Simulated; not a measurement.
## What other settings do to the phonons of Rb3Bi (model cell, started as anti-ReO3 type)

Wanted: the effect of changed and faulty phonon settings on Rb3Bi (model cell, started as anti-ReO3 type).

Program: an electronic-structure code. Level of theory: DFT PBEsol, scalar-relativistic, plane waves, PAW. Results are calculated unless marked as measured.

Report form: the programs' logs are mostly left out.

The structure was built from a prototype and need not be the compound's stable phase.

## Step 1: Starting point

Symmetry: Pm-3m, No. 221, cubic system. The conventional cell has a = 7.213 Å, b = 7.213 Å, c = 7.213 Å, α = 90.00°, β = 90.00°, γ = 90.00°. Nearest to Bi lie 6 Rb at 3.61 Å. Nearest to Rb lie 2 Bi at 3.61 Å. Farther neighbours are not listed.

## Step 2: Zone-centre response

The cell comes from relaxations at this level that are not shown. The zone centre is the only wavevector solved here; it holds the modes that light can see, as far as symmetry allows. No field response is asked, since the mesh shows no gap.

input.yaml

```yaml
crystal:
  lattice:
    - [7.2126015769, 0.0, 0.0]
    - [0.0, 7.2126015769, 0.0]
    - [0.0, 0.0, 7.2126015769]
  atoms:
    - { symbol: Bi, position: [0.0, 0.0, 0.0] }
    - { symbol: Rb, position: [0.5, 0.0, 0.0] }
    - { symbol: Rb, position: [0.0, 0.5, 0.0] }
    - { symbol: Rb, position: [0.0, 0.0, 0.5] }
kpoints:
  mp_grid: { grid: [6, 6, 6] }
hamiltonian:
  xc: pbesol
scf:
  occupations: { method: methfessel_paxton, width: 0.15 }
output:
  eigenvalues: true
phonons:
  method: dfpt
```

Started as:

```sh
dft run input.yaml --threads 4 --pin off --max-ram 7168MiB --backend cpu --events-out ev --progress --plain --runs-dir out
```

The job ended after 62 s (4 threads of Intel Xeon Platinum 8259CL at 2.50GHz (Skylake/Cascade Lake), shared host; peak memory 2.4 GiB; 3.9 min of CPU time).

Numbers from this step:

```yaml
volume_per_atom: 93.80 Å³
gap_on_the_k_mesh: 0 eV
sum_rule_residual_before_enforcement: 9.39e-5 eV/Å²
point_group: m-3m
highest_optical_mode_at_the_zone_centre_no_lo_to_term: 94.01 cm⁻¹
lowest_optical_zone_centre_mode: 21.77 cm⁻¹
```

Patterns of degenerate modes are one choice out of their space. The modes at Γ (shares of kinetic energy by element, %):

```tsv
mode	frequency (cm⁻¹)	symmetry	Bi %	Rb %
1	0.0	acoustic	45	55
2	0.0	acoustic	45	55
3	0.0	acoustic	45	55
4	21.8	T2u	0	100
5	21.8	T2u	0	100
6	21.8	T2u	0	100
7	34.4	T1u	31	69
8	34.4	T1u	31	69
9	34.4	T1u	31	69
10	94.0	T1u	24	76
11	94.0	T1u	24	76
12	94.0	T1u	24	76
```

Displacements in mode 4 (21.8 cm⁻¹), the largest set to 1:
```
Bi1  0.00  0.00  0.00
Rb2  0.00  0.00  1.00
Rb3  0.07  0.00 -1.00
Rb4 -0.07  0.00  0.00
```

Displacements in mode 12 (94.0 cm⁻¹), the largest set to 1:
```
Bi1  0.00  0.01 -0.36
Rb2  0.00  0.00 -0.06
Rb3  0.00 -0.02 -0.06
Rb4  0.00  0.00  1.00
```

Before it was imposed, the acoustic sum rule was missed by 9.4e-5 eV/Å². Small misses are needed for a sound result but don't prove that mesh and cutoff are converged. The lowest optical mode is real, 21.8 cm⁻¹.

## Step 3: Test: looser force threshold

The change under test: looser force threshold. Small displacements give small forces, which a loose threshold can swamp. Against the base run the input also has finite displacements, to which this key belongs, in place of linear response, in the unit cell and a cap on SCF iterations.

Edit input.yaml of step 2 so:

```diff
@@ -16,2 +16,3 @@
   occupations: { method: methfessel_paxton, width: 0.15 }
+  max_iter: 50
 output:
@@ -19,2 +20,5 @@
 phonons:
-  method: dfpt
+  method: fd
+  supercell: [1, 1, 1]
+  dr2_threshold: 0.0001
+  amplitude: 0.002
```

The job ended after 14 s (4 threads; peak memory 1 GiB; 52 s of CPU time).

The run finished. A setting was moved off its sound value on purpose, so it serves as a test and not as the result.

The fault put into the input: a force threshold too loose for the displacement.

## Step 4: Test: symmetry off

The change under test: symmetry off. The result should not change, only the cost.

Edit input.yaml of step 3 so:

```diff
@@ -10,2 +10,3 @@
     - { symbol: Rb, position: [0.0, 0.0, 0.5] }
+  symmetry: { detect: false }
 kpoints:
@@ -16,3 +17,2 @@
   occupations: { method: methfessel_paxton, width: 0.15 }
-  max_iter: 50
 output:
@@ -20,5 +20,2 @@
 phonons:
-  method: fd
-  supercell: [1, 1, 1]
-  dr2_threshold: 0.0001
-  amplitude: 0.002
+  method: dfpt
```

Run time: 5.5 min. Hardware: 4 threads; peak memory 3.7 GiB.

Numbers from this step:

| Quantity | Value |
| --- | --- |
| sum-rule residual before enforcement | 1.05e-4 eV/Å² |

Patterns of degenerate modes are one choice out of their space. The modes at Γ (shares of kinetic energy by element, %):

(Unchanged from step 2.)

With symmetry off the modes at Γ move by less than 0.1 cm⁻¹.

## Step 5: Test: Fermi-Dirac smearing 0.25 eV

The change under test: Fermi-Dirac smearing 0.25 eV. Smearing changes how the states near the Fermi level or the gap screen a displacement. Against the base run the input also has a 1×1×1 q mesh.

Edit input.yaml of step 4 so:

```diff
@@ -10,3 +10,2 @@
     - { symbol: Rb, position: [0.0, 0.0, 0.5] }
-  symmetry: { detect: false }
 kpoints:
@@ -16,3 +15,3 @@
 scf:
-  occupations: { method: methfessel_paxton, width: 0.15 }
+  occupations: { method: fermi_dirac, width: 0.25 }
 output:
@@ -21 +20,8 @@
   method: dfpt
+  qmesh: [1, 1, 1]
+  temperatures: { t_max: 1000, t_step: 50 }
+  qpath:
+    path:
+      - [[0.0, 0.0, 0.0], [0.0, 0.5, 0.0], [0.5, 0.5, 0.0], [0.0, 0.0, 0.0], [0.5, 0.5, 0.5], [0.0, 0.5, 0.0]]
+      - [[0.5, 0.5, 0.5], [0.5, 0.5, 0.0]]
+    npoints: 10
```

It took 69 s on 4 threads; peak memory 2.6 GiB.

Numbers from this step:

* sum-rule residual before enforcement: 9.10e-5 eV/Å²
* highest optical mode at the zone centre (no LO-TO term): 93.53 cm⁻¹
* lowest optical zone-centre mode: 21.44 cm⁻¹
* lowest mode on the q mesh (acoustic modes at Γ apart): 21.44 cm⁻¹
* highest frequency at a solved wavevector (no LO-TO term at Γ): 93.53 cm⁻¹

Frequencies (cm⁻¹) solved at each irreducible wavevector; negative means imaginary. Frequencies by wavevector, by row:

```tsv
q in reciprocal lattice units	star	mode 1	mode 2	mode 3	mode 4	mode 10	mode 11	mode 12
0 0 0	1	0	0	0	21.4	93.5	93.5	93.5
```

Patterns of degenerate modes are one choice out of their space. Modes at Γ, with each element's share of the kinetic energy:

```tsv
mode	frequency (cm⁻¹)	symmetry	Bi %	Rb %
1	0.0	acoustic	45	55
2	0.0	acoustic	45	55
3	0.0	acoustic	45	55
4	21.4	T2u	0	100
5	21.4	T2u	0	100
6	21.4	T2u	0	100
7	32.8	T1u	31	69
8	32.8	T1u	31	69
9	32.8	T1u	31	69
10	93.5	T1u	24	76
11	93.5	T1u	24	76
12	93.5	T1u	24	76
```

With Fermi-Dirac smearing 0.25 eV the modes at Γ move by up to 1.6 cm⁻¹.

## Step 6: Summary of results

```json
{
  "highest optical mode at the zone centre (no LO-TO term), base": "94.0 cm⁻¹",
  "lowest optical zone-centre mode, base": "21.8 cm⁻¹",
  "highest optical mode at the zone centre (no LO-TO term), symmetry off": "94.0 cm⁻¹",
  "lowest optical zone-centre mode, symmetry off": "21.8 cm⁻¹",
  "highest optical mode at the zone centre (no LO-TO term), Fermi-Dirac smearing 0.25 eV": "93.5 cm⁻¹",
  "lowest optical zone-centre mode, Fermi-Dirac smearing 0.25 eV": "21.4 cm⁻¹"
}
```

**Reading.** Of the tests that ran, the largest move (10.4 cm⁻¹) comes with looser force threshold. With finite displacements and looser force threshold in place of linear response, the modes at Γ move by up to 10.4 cm⁻¹, and the result is not to be trusted. With symmetry off the modes at Γ move by less than 0.1 cm⁻¹. With Fermi-Dirac smearing 0.25 eV the modes at Γ move by up to 1.6 cm⁻¹. With no gap, or one that is small against the smearing, the frequencies hang on the k mesh and the smearing, most of all near Kohn anomalies. Spin-orbit coupling is left out, which can matter for the heavy elements here. The starting cell was built on a prototype and not taken from a measurement, so the phase need not exist. These are harmonic frequencies at zero temperature: anharmonic shifts, linewidths and thermal expansion are left out.

[Logs are printed without paths, hosts, clocks, repeated set-up lines and the standing remarks that a program may print on its own settings, such as how far it seeks lower states.]

[Hosts, paths, dates, database ids (printed as entryN), source tags and the programs' standing remarks are cut or masked in the printed files.]
